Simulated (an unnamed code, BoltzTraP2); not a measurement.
## ScAgTe2 (invented, alpha-NaFeO2 type): band edges, effective masses and transport: cost of one run

unnamed code; DFT PBEsol, scalar-relativistic, plane waves, PAW. The cell holds 4 atoms.

input.yaml reads:

```yaml
crystal:
  lattice:
    - [2.0762058595, 1.1986980119, 6.8432880495]
    - [-2.0762058595, 1.1986980119, 6.8432880495]
    - [0.0, -2.3973960237, 6.8432880495]
  atoms:
    - { symbol: Ag, position: [1.0, 0.0, 0.0] }
    - { symbol: Sc, position: [0.5, 0.5, 0.5] }
    - { symbol: Te, position: [0.2484057646, 0.2484057646, 0.2484057646] }
    - { symbol: Te, position: [0.7515942354, 0.7515942354, 0.7515942354] }
kpoints:
  mp_grid: { grid: [12, 12, 12] }
hamiltonian:
  xc: pbesol
scf:
  occupations: { method: gaussian, width: 0.01 }
output:
  forces: true
  stress: true
  eigenvalues: true
  write_density: true
  write_potential: true
  elf: true
  volumetric_format: npy
relax:
  adjacent_minimum: "off"
  f_tol: 0.005
  max_steps: 80
  cell: { stress_tol: 0.05 }
```

On the command line:

```sh
> dft run input.yaml --threads 2 --pin off --max-ram 5120MiB --backend cpu --events-out ev --progress --plain --runs-dir out
```

The cutoff in use is 420 eV. For reference, a run of the same kind (4 atoms, 32 k-points, 38 bands and 1,949 plane waves; 41 SCF cycles) took 24 s and 0.49 GiB on the same hardware.

Q: Estimate wall time and peak memory on 2 threads of Arm Neoverse V2, shared host.

A cutoff of 420 eV is a sphere of radius 10.5 Å⁻¹, so a cell of 102 Å³ holds about V·G³/6π² = 1,997 plane waves. At two electrons a band, the 62 electrons need 31 bands, and 7 more are carried. Symmetry cuts the 12×12×12 mesh from 1728 to 189 points. The run has 189 k-points, 38 bands and 1,949 plane waves. Taking the work of a cycle as k-points × spins × bands × plane waves, that is 5.9 times the reference, or 2.4 min at the reference's 41 cycles. The run needed 26 SCF cycles over 4 ionic steps, which makes it about 90 s. One copy of the wavefunctions takes 0.21 GiB at 16 bytes a coefficient, against 0.035 GiB in the reference; grids, projectors and work arrays come on top. Measured: about 67 s, with a peak of 0.8 GiB. The run was quicker than this simple count says.

[Launcher and loader lines and one remark on files are left out of these logs.]

[Logs are printed without paths, hosts, clocks, repeated set-up lines and the standing remarks that a program may print on its own settings, such as how far it seeks lower states.]

[Hosts, paths, dates, database ids (printed as entryN), source tags and the programs' standing remarks are cut or masked in the printed files.]
